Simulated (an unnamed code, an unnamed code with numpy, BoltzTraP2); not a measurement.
## Cd2SeS (invented, CuAu-ordered zincblende type): Seebeck coefficient, 600 K against p-type doping, fitted and tested on a withheld row

System: Cd2SeS (invented, CuAu-ordered zincblende type), 1 S, 1 Se and 2 Cd in the cell, space group P-4m2. Cell as run: a = 4.287, b = 4.287, c = 6.056 Å, angles 90.0, 90.0, 90.0°, 4 atoms. From the study “Carriers in Cd2SeS (invented, CuAu-ordered zincblende type)”.

Method: DFT PBE, scalar-relativistic, plane waves, PAW (unnamed code). Settings shared by all rows: cutoff 420 eV. At 300 K and 1e18 cm⁻³ the holes give a Lorenz number of 2.14e-8 V²/K², against 1.86e-8 for one parabolic band: non-parabolic or further bands raise it, and so does an edge that the interpolation resolves poorly, so the value is rough. Semilocal functionals usually give gaps that are too small, and light masses that are too light along with them. Spin–orbit coupling is left out, which can shift and split bands of the heavier elements. The structure was built on a prototype and is not known to exist; its stability against other structures was not tested.

Boltzmann transport in rigid bands with a constant relaxation time, without phonon drag. Mean of the diagonal.

Computed values, one withheld:

| p-type doping (cm⁻³) | Seebeck coefficient, 600 K (μV/K) |
| --- | --- |
| 1.000e17 | 436.4 |
| 1.000e18 | 687.1 |
| 3.000e18 | 598.7 |
| 1.000e19 | 496.0 |
| 3.000e19 | ? |
| 1.000e20 | 301.6 |
| 3.000e20 | 214.3 |
| 1.000e21 | 129.4 |

Q: What Seebeck coefficient, 600 K should the row at p-type doping = 3.000e19 cm⁻³ hold? Fit a suitable law to the other rows.

**Law.** For a non-degenerate semiconductor the Seebeck coefficient moves by (k/e) ln 10 = 198 μV/K for each decade of carriers, a straight line in log10 n. Only rows with |S| over 200 μV/K (a picked bound, near the onset of degeneracy) and past any maximum of |S| are used. In symbols, S = c0 + c1 log10 n, with Seebeck coefficient, 600 K in μV/K.

**Fit.** Least squares on 4 rows: the means are 19.4885 for log10 n and 402.65 for the value; the sums about the means are Sxx = 2.50053 and Sxy = -481.777. So c1 = Sxy/Sxx = -192.67 and c0 = 402.65 − c1 × 19.4885 = 4157.5.

| p-type doping (cm⁻³) | log10 n | computed | fit | computed − fit |
| --- | --- | --- | --- | --- |
| 3.000e18 | 18.477 | 598.7 | 597.54 | 1.16 |
| 1.000e19 | 19 | 496.0 | 496.77 | -0.77 |
| 1.000e20 | 20 | 301.6 | 304.10 | -2.50 |
| 3.000e20 | 20.477 | 214.3 | 212.20 | 2.10 |

The slope is -193 μV/K a decade, 97 % of the non-degenerate 198.

**Prediction.** At p-type doping = 3.000e19 cm⁻³, log10 n = 19.477, so the law predicts 404.87 μV/K. The computed value is 402.3 μV/K, 2.57 below the prediction (0.6 % of it). The row lies between fitted rows, so this is an interpolation. The miss is 1.4 times the rms residual of the fit, 1.78.

Wall times in the study that this comes from, which may hold more runs than are used here (unnamed code, PBE, Cd2SeS, 4 atoms, cutoff 420 eV), all on 2 threads of Arm Neoverse V1, shared host:

| run | k-mesh | dense mesh | runs | wall time |
| --- | --- | --- | --- | --- |
| SCF | 4×4×4 | – | 1 | 3.9 s |
| cell relaxation | 6×6×4 | – | 1 | 27 s |
| cell relaxation | 6×6×6 | – | 2 | 27 to 33 s each |
| SCF, dense-mesh levels and bands, from a saved state | 6×6×6 | 14×14×10 | 1 | 51 s |
| SCF and states at listed k-points, from a saved state | 6×6×6 | – | 1 | 38 s |

[Hosts, paths, dates, database ids (printed as entryN), source tags and the programs' standing remarks are cut or masked in the printed files.]
